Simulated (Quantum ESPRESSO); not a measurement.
# The (110) face of zinc-blende BN (14-atom slab): surface electronic structure, part 2 of 6

Aim: the bands that angle-resolved photoemission would see on the (110) face of zinc-blende BN (14-atom slab), and the vacuum level.

Quantum ESPRESSO 7.5; DFT, PBEsol, plane waves, ultrasoft GBRV pseudopotentials, scalar-relativistic.

So far, gap on the k-mesh (eV): step 2 (relaxing the atoms) 2.19.

## Step 3: Self-consistent run

The self-consistent run comes first.

scf.in

```
&control
  calculation = 'scf'
  prefix = 'pes'
  outdir = './tmp'
  pseudo_dir = './pp'
  tprnfor = .true.
/
&system
  ibrav = 0
  nat = 14
  ntyp = 2
  ecutwfc = 40.0
  ecutrho = 200.0
  occupations = 'smearing'
  nbnd = 40
  smearing = 'fd'
  degauss = 0.00147
/
&electrons
  conv_thr = 8.4e-08
  mixing_beta = 0.3
  electron_maxstep = 120
  mixing_mode = 'local-TF'
/
ATOMIC_SPECIES
N 14.0070 n_pbesol_v1.2.uspp.F.UPF
B 10.8100 b_pbesol_v1.4.uspp.F.UPF
CELL_PARAMETERS angstrom
 2.556191030 0.000000000 0.000000000
 0.000000000 3.615001150 0.000000000
 0.000000000 0.000000000 21.968572910
ATOMIC_POSITIONS crystal
N 0.500000000 0.232784020 0.674095150
B 0.000000000 0.049123790 0.664430530
B 0.500000000 0.500020630 0.618678170
N 1.000000000 0.742808880 0.617707660
B 0.000000000 0.000000000 0.558178360
N 0.500000000 0.250000000 0.558178360
B 0.500000000 0.500000000 0.500000000
N 1.000000000 0.750000000 0.500000000
B 0.000000000 0.000000000 0.441821640
N 0.500000000 0.250000000 0.441821640
B 0.500000000 0.500020630 0.381321830
N 1.000000000 0.742808880 0.382292340
B 0.000000000 0.049123790 0.335569470
N 0.500000000 0.232784020 0.325904850
K_POINTS automatic
10 8 1 0 0 0
```

On the command line:

```bash
> OMP_NUM_THREADS=1 mpirun -n 4 pw.x -nk 4 -in scf.in > scf.out
```

Output:

```text
[banner, memory and clock lines left out]
Program PWSCF v.7.5 starts

          URL

     Message from routine setup:
     using ibrav=0 with symmetry is DISCOURAGED, use correct ibrav instead

     G-vector sticks info

     bravais-lattice index     =            0
     lattice parameter (alat)  =       4.8305  a.u.
     unit-cell volume          =    1369.9357 (a.u.)^3
     number of atoms/cell      =           14
     number of atomic types    =            2
     number of electrons       =        56.00
     number of Kohn-Sham states=           40
     kinetic-energy cutoff     =      40.0000  Ry
     charge density cutoff     =     200.0000  Ry
     scf convergence threshold =      8.4E-08
     mixing beta               =       0.3000
     number of iterations used =            8  local-TF  mixing
     Exchange-correlation= SLA  PW   PSX  PSC
                           (   1   4  10   8   0   0   0)

     celldm(1)=   4.830501  celldm(2)=   0.000000  celldm(3)=   0.000000
     celldm(4)=   0.000000  celldm(5)=   0.000000  celldm(6)=   0.000000

     crystal axes: (cart. coord. in units of alat)
               a(1) = (   1.000000   0.000000   0.000000 )
               a(2) = (   0.000000   1.414214   0.000000 )
               a(3) = (   0.000000   0.000000   8.594261 )

     reciprocal axes: (cart. coord. in units 2 pi/alat)
               b(1) = (  1.000000  0.000000  0.000000 )
               b(2) = (  0.000000  0.707107  0.000000 )
               b(3) = (  0.000000  0.000000  0.116357 )

     PseudoPot. # 1 for N  read from file:
     ./pp/n_pbesol_v1.2.uspp.F.UPF
     Pseudo is Ultrasoft + core correction, Zval =  5.0
     Generated by new atomic code, or converted to UPF format
     Using radial grid of  729 points,  4 beta functions with:
                l(1) =   0
                l(2) =   0
                l(3) =   1
                l(4) =   1
     Q(r) pseudized with  8 coefficients,  rinner =    0.900   0.900   0.900

     PseudoPot. # 2 for B  read from file:
     ./pp/b_pbesol_v1.4.uspp.F.UPF
     Pseudo is Ultrasoft + core correction, Zval =  3.0
     Generated by new atomic code, or converted to UPF format
     Using radial grid of  781 points,  4 beta functions with:
                l(1) =   0
                l(2) =   0
                l(3) =   1
                l(4) =   1
     Q(r) pseudized with  8 coefficients,  rinner =    1.100   1.100   1.100

     atomic species   valence    mass     pseudopotential
     N                 5.00    14.00700     N ( 1.00)
     B                 3.00    10.81000     B ( 1.00)

      4 Sym. Ops. (no inversion) found

   Cartesian axes

     site n.     atom                  positions (alat units)
         1        N      tau(   1) = (   0.5000000   0.3292064   5.7933497  )
         2        B      tau(   2) = (   0.0000000   0.0694716   5.7102894  )
         3        B      tau(   3) = (   0.5000000   0.7071362   5.3170817  )
         4        N      tau(   4) = (   1.0000000   1.0504907   5.3087409  )
         5        B      tau(   5) = (   0.0000000   0.0000000   4.7971305  )
         6        N      tau(   6) = (   0.5000000   0.3535535   4.7971305  )
         7        B      tau(   7) = (   0.5000000   0.7071070   4.2971305  )
         8        N      tau(   8) = (   1.0000000   1.0606605   4.2971305  )
         9        B      tau(   9) = (   0.0000000   0.0000000   3.7971305  )
        10        N      tau(  10) = (   0.5000000   0.3535535   3.7971305  )
        11        B      tau(  11) = (   0.5000000   0.7071362   3.2771793  )
        12        N      tau(  12) = (   1.0000000   1.0504907   3.2855202  )
        13        B      tau(  13) = (   0.0000000   0.0694716   2.8839716  )
        14        N      tau(  14) = (   0.5000000   0.3292064   2.8009113  )

     number of k points=    30  Fermi-Dirac smearing, width (Ry)=  0.0015
                       cart. coord. in units 2pi/alat
        k(    1) = (   0.0000000   0.0000000   0.0000000), wk =   0.0250000
        k(    2) = (   0.0000000   0.0883883   0.0000000), wk =   0.0500000
        k(    3) = (   0.0000000   0.1767766   0.0000000), wk =   0.0500000
        k(    4) = (   0.0000000   0.2651650   0.0000000), wk =   0.0500000
        k(    5) = (   0.0000000  -0.3535533   0.0000000), wk =   0.0250000
        k(    6) = (   0.1000000   0.0000000   0.0000000), wk =   0.0500000
        k(    7) = (   0.1000000   0.0883883   0.0000000), wk =   0.1000000
        k(    8) = (   0.1000000   0.1767766   0.0000000), wk =   0.1000000
        k(    9) = (   0.1000000   0.2651650   0.0000000), wk =   0.1000000
        k(   10) = (   0.1000000  -0.3535533   0.0000000), wk =   0.0500000
        k(   11) = (   0.2000000   0.0000000   0.0000000), wk =   0.0500000
        k(   12) = (   0.2000000   0.0883883   0.0000000), wk =   0.1000000
        k(   13) = (   0.2000000   0.1767766   0.0000000), wk =   0.1000000
        k(   14) = (   0.2000000   0.2651650   0.0000000), wk =   0.1000000
        k(   15) = (   0.2000000  -0.3535533   0.0000000), wk =   0.0500000
        k(   16) = (   0.3000000   0.0000000   0.0000000), wk =   0.0500000
[...]
k(   23) = (   0.4000000   0.1767766   0.0000000), wk =   0.1000000
        k(   24) = (   0.4000000   0.2651650   0.0000000), wk =   0.1000000
        k(   25) = (   0.4000000  -0.3535533   0.0000000), wk =   0.0500000
        k(   26) = (  -0.5000000   0.0000000   0.0000000), wk =   0.0250000
        k(   27) = (  -0.5000000   0.0883883   0.0000000), wk =   0.0500000
        k(   28) = (  -0.5000000   0.1767766   0.0000000), wk =   0.0500000
        k(   29) = (  -0.5000000   0.2651650   0.0000000), wk =   0.0500000
        k(   30) = (  -0.5000000  -0.3535533   0.0000000), wk =   0.0250000

     Dense  grid:    65393 G-vectors     FFT dimensions: (  24,  32, 192)

     Smooth grid:    46827 G-vectors     FFT dimensions: (  20,  27, 180)

     Initial potential from superposition of free atoms

     starting charge      55.9980, renormalised to      56.0000

     negative rho (up, down):  6.410E-05 0.000E+00
     Starting wfcs are   56 randomized atomic wfcs

     per-process dynamical memory:    81.9 Mb

     Self-consistent Calculation

     iteration #  1     ecut=    40.00 Ry     beta= 0.30
     Davidson diagonalization with overlap
     ethr =  1.00E-02,  avg # of iterations =  2.9

     total energy              =    -186.49382630 Ry
     estimated scf accuracy    <       1.89166237 Ry

     iteration #  2     ecut=    40.00 Ry     beta= 0.30
     Davidson diagonalization with overlap
[...]
ethr =  6.24E-08,  avg # of iterations =  1.5

     negative rho (up, down):  4.860E-04 0.000E+00

     total energy              =    -186.26886678 Ry
     estimated scf accuracy    <       0.00002134 Ry

     iteration # 14     ecut=    40.00 Ry     beta= 0.30
     Davidson diagonalization with overlap
     ethr =  3.81E-08,  avg # of iterations =  5.5

     negative rho (up, down):  3.275E-04 0.000E+00

     total energy              =    -186.26887636 Ry
     estimated scf accuracy    <       0.00000608 Ry

     iteration # 15     ecut=    40.00 Ry     beta= 0.30
     Davidson diagonalization with overlap
     ethr =  1.09E-08,  avg # of iterations =  4.2

     negative rho (up, down):  4.244E-04 0.000E+00

     total energy              =    -186.26887762 Ry
     estimated scf accuracy    <       0.00000338 Ry

     iteration # 16     ecut=    40.00 Ry     beta= 0.30
     Davidson diagonalization with overlap
     ethr =  6.03E-09,  avg # of iterations =  2.0

     negative rho (up, down):  4.353E-04 0.000E+00

     total energy              =    -186.26887785 Ry
     estimated scf accuracy    <       0.00000034 Ry

     iteration # 17     ecut=    40.00 Ry     beta= 0.30
     Davidson diagonalization with overlap
     ethr =  6.12E-10,  avg # of iterations =  2.6

     negative rho (up, down):  4.441E-04 0.000E+00

     total energy              =    -186.26887791 Ry
     estimated scf accuracy    <       0.00000011 Ry

     iteration # 18     ecut=    40.00 Ry     beta= 0.30
     Davidson diagonalization with overlap
     ethr =  1.98E-10,  avg # of iterations =  2.2

     negative rho (up, down):  4.306E-04 0.000E+00

     End of self-consistent calculation

          k = 0.0000 0.0000 0.0000 (  5827 PWs)   bands (ev):

   -19.6492 -18.8810 -17.5319 -15.6739 -14.3762 -14.1264 -14.0051  -8.4387
    -7.8380  -7.6232  -7.1380  -6.3949  -5.9729  -4.9122  -4.5637  -4.5180
    -4.2127  -3.4704  -3.4150  -3.3219  -2.0672  -1.5985  -1.2205  -1.0874
    -0.3919   0.1235   0.3935   0.6409   5.0229   5.9323   6.1240   6.6212
     7.0086   7.7842   7.9891   8.7385   9.3045   9.4224   9.4653   9.9110

          k = 0.0000 0.0884 0.0000 (  5820 PWs)   bands (ev):

   -19.5231 -18.7603 -17.4265 -15.6174 -14.6176 -14.4152 -14.3125  -8.3763
    -8.2055  -7.9597  -7.1204  -5.8619  -5.4363  -5.2876  -4.4449  -4.1082
    -4.0575  -3.4318  -3.2859  -3.2441  -2.0546  -1.4984  -1.2277  -1.1763
    -0.5765  -0.1519   0.4233   0.5532   5.1167   5.8496   6.1943   6.7840
     7.1522   7.8998   8.1397   8.8583   9.4756   9.6235   9.7654   9.8282

          k = 0.0000 0.1768 0.0000 (  5818 PWs)   bands (ev):

   -19.1481 -18.4029 -17.1215 -15.5808 -15.5191 -15.0260 -14.7290  -9.0894
    -8.7517  -7.5601  -7.0779  -6.0413  -4.7066  -4.2556  -4.0962  -4.0275
    -3.8050  -3.2211  -3.0229  -2.4961  -2.0344  -1.6539  -1.4372  -1.0544
    -1.0521  -0.8319   0.2045   0.5534   5.2544   5.6879   6.4759   7.2829
     7.6226   8.3146   8.5822   9.1043   9.6371   9.8130  10.2090  10.3056

          k = 0.0000 0.2652 0.0000 (  5840 PWs)   bands (ev):

   -18.5353 -17.8270 -16.7445 -16.5902 -16.1136 -15.2212 -15.1943  -9.3668
[...]
k = 0.0000-0.3536 0.0000 (  5810 PWs)   bands (ev):

[...]
k = 0.1000 0.0000 0.0000 (  5835 PWs)   bands (ev):

[...]
k = 0.1000 0.0884 0.0000 (  5832 PWs)   bands (ev):

[...]
k = 0.1000 0.1768 0.0000 (  5825 PWs)   bands (ev):

[...]
k = 0.1000 0.2652 0.0000 (  5833 PWs)   bands (ev):

[...]
k = 0.1000-0.3536 0.0000 (  5840 PWs)   bands (ev):

[...]
k = 0.2000 0.0000 0.0000 (  5860 PWs)   bands (ev):

[...]
k = 0.2000 0.0884 0.0000 (  5839 PWs)   bands (ev):

[...]
k = 0.2000 0.1768 0.0000 (  5845 PWs)   bands (ev):

[...]
k = 0.2000 0.2652 0.0000 (  5839 PWs)   bands (ev):

[...]
k = 0.2000-0.3536 0.0000 (  5840 PWs)   bands (ev):

[...]
k = 0.3000 0.0000 0.0000 (  5856 PWs)   bands (ev):

[...]
k = 0.3000 0.0884 0.0000 (  5850 PWs)   bands (ev):

[...]
k = 0.3000 0.1768 0.0000 (  5862 PWs)   bands (ev):

[...]
k = 0.3000 0.2652 0.0000 (  5874 PWs)   bands (ev):

[...]
k = 0.3000-0.3536 0.0000 (  5882 PWs)   bands (ev):

[...]
k = 0.4000 0.0000 0.0000 (  5832 PWs)   bands (ev):

[...]
k = 0.4000 0.0884 0.0000 (  5851 PWs)   bands (ev):

[...]
k = 0.4000 0.1768 0.0000 (  5891 PWs)   bands (ev):

[...]
k = 0.4000 0.2652 0.0000 (  5897 PWs)   bands (ev):

[...]
k = 0.4000-0.3536 0.0000 (  5908 PWs)   bands (ev):

[...]
k =-0.5000 0.0000 0.0000 (  5834 PWs)   bands (ev):

[...]
k =-0.5000 0.0884 0.0000 (  5840 PWs)   bands (ev):

[...]
k =-0.5000 0.1768 0.0000 (  5872 PWs)   bands (ev):

[...]
k =-0.5000 0.2652 0.0000 (  5904 PWs)   bands (ev):

[...]
-5.2577  -5.2202  -4.2319  -3.8795  -3.7364  -3.4446  -2.6185  -2.6090
    -2.2373  -2.1996   0.3055   0.5727   4.3804   4.5347   8.3804   8.8385
     9.0013   9.4513  10.3350  10.4834  11.2282  11.7127  11.9990  12.2142

          k =-0.5000-0.3536 0.0000 (  5888 PWs)   bands (ev):

   -15.5383 -15.3668 -15.0965 -14.8087 -14.4230 -13.9046 -13.5632 -10.3803
   -10.0762  -9.8114  -9.1687  -8.4427  -7.9279  -7.0378  -6.2089  -5.8043
    -5.3661  -5.0654  -4.4639  -3.6981  -3.6667  -3.5277  -2.6772  -2.3195
    -2.2184  -1.9281   0.3762   0.6331   4.5775   4.7553   9.2767   9.5119
     9.9702  10.4125  10.7927  10.9038  10.9177  11.3652  11.7195  11.8316

     the Fermi energy is     2.3319 ev

!    total energy              =    -186.26887793 Ry
     estimated scf accuracy    <       0.00000006 Ry
     smearing contrib. (-TS)   =      -0.00000000 Ry
     internal energy E=F+TS    =    -186.26887793 Ry

     The total energy is F=E-TS. E is the sum of the following terms:
     one-electron contribution =   -2914.93629756 Ry
     hartree contribution      =    1476.77442478 Ry
     xc contribution           =     -58.95844065 Ry
     ewald contribution        =    1310.85143549 Ry

     convergence has been achieved in  18 iterations

     negative rho (up, down):  4.306E-04 0.000E+00

     Forces acting on atoms (cartesian axes, Ry/au):

     atom    1 type  1   force =     0.00000000    0.00044504   -0.00003684
     atom    2 type  2   force =     0.00000000    0.00025777    0.00068237
     atom    3 type  2   force =     0.00000000    0.00029564    0.00015551
     atom    4 type  1   force =     0.00000000    0.00012970    0.00028288
     atom    5 type  2   force =     0.00000000    0.00528999   -0.01385616
     atom    6 type  1   force =     0.00000000    0.00012929    0.00226197
     atom    7 type  2   force =     0.00000000   -0.00712964    0.00000000
     atom    8 type  1   force =     0.00000000   -0.00596523    0.00000000
     atom    9 type  2   force =     0.00000000    0.00528999    0.01385616
     atom   10 type  1   force =     0.00000000    0.00012929   -0.00226197
     atom   11 type  2   force =     0.00000000    0.00029564   -0.00015551
     atom   12 type  1   force =     0.00000000    0.00012970   -0.00028288
     atom   13 type  2   force =     0.00000000    0.00025777   -0.00068237
     atom   14 type  1   force =     0.00000000    0.00044504    0.00003684

     Total force =     0.023206     Total SCF correction =     0.000640

     XML data file, charge density, pseudopotentials, collected wavefunctions

                                        0.00s GPU  (     839 calls)
```

It took 66 s on 4 MPI ranks of Arm Neoverse V1, shared host.

Numbers from this step:

| Quantity | Value |
| --- | --- |
| free energy | -2534.3172 eV |
| Fermi energy | 2.332 eV |

## Step 4: Planar potential and vacuum level

pp.x writes the bare plus Hartree potential and average.x takes its planar mean, whose flat part in the vacuum is the vacuum level.

pp.in

```
&inputpp
  prefix = 'pes'
  outdir = './tmp'
  filplot = 'v.dat'
  plot_num = 11
/
```

average.in

```
1
v.dat
1.0
400
3
3.779
```

On the command line:

```bash
> OMP_NUM_THREADS=1 pp.x -in pp.in > pp.out
> OMP_NUM_THREADS=1 average.x < average.in > average.out
```

Output:

```text
[banner, memory and clock lines left out]
Program POST-PROC v.7.5 starts

          URL

     ./tmp/pes.save/

     IMPORTANT: XC functional enforced from input :
     Exchange-correlation= PBESOL
                           (   1   4  10   8   0   0   0)
     Any further DFT definition will be discarded
     Please, verify this is what you really want

     G-vector sticks info

     negative rho (up, down):  4.306E-04 0.000E+00

     Calling punch_plot, plot_num =  11
     Writing data to file  v.dat
     Message from routine chdens:
     namelist plot not found or invalid, exiting
```

The job ended after 1.4 s (1 MPI rank).

This step gave:

```
ionisation potential, upper face                                    : 6.675 eV
upper vacuum level less the lowest empty level (Kohn–Sham affinity) : 4.481 eV
ionisation potential, lower face                                    : 6.675 eV
```

The planar mean, electrostatic potential oscillates, so the rows of the table below give means over windows of 1.26 Å about each position, cut where the curve ends. Its maxima inside the range that stand out by 2 % of the span (Å: eV): 7.8: -6.81, 9.1: -3.43, 10.3: -3.89, 11.6: -3.89, 12.9: -3.43, 14.2: -6.81. Its minima: 7.2: -13.4, 8.4: -15.7, 9.7: -15.2, 11.0: -15.3, 12.2: -15.2, 13.6: -15.7, 14.7: -13.4.

From the valence-band maximum. Table of planar mean, electrostatic potential by z; means over each step:

| z (Å) | planar mean, electrostatic potential (eV) |
| --- | --- |
| 0.63 | 6.68 |
| 1.89 | 6.68 |
| 3.15 | 6.68 |
| 4.41 | 6.67 |
| 5.67 | 6.25 |
| 6.93 | -5.49 |
| 8.19 | -10.8 |
| 9.45 | -9.25 |
| 10.71 | -9.47 |
| 11.97 | -9.44 |
| 13.23 | -9.39 |
| 14.49 | -9.71 |
| 15.75 | 4.02 |
| 17.01 | 6.63 |
| 18.27 | 6.67 |
| 19.53 | 6.68 |
| 20.79 | 6.68 |

(Part 2 of 6 ends here.)

[Logs are printed without paths, hosts, clocks, repeated set-up lines and the standing remarks that a program may print on its own settings, such as how far it seeks lower states.]

[Hosts, paths, dates, database ids (printed as entryN), source tags and the programs' standing remarks are cut or masked in the printed files.]

[Maps of the electrostatic potential energy from the unnamed code leave out the sawtooth potential of an applied field or a dipole correction, so their vacuum need not be flat; work functions include it.]
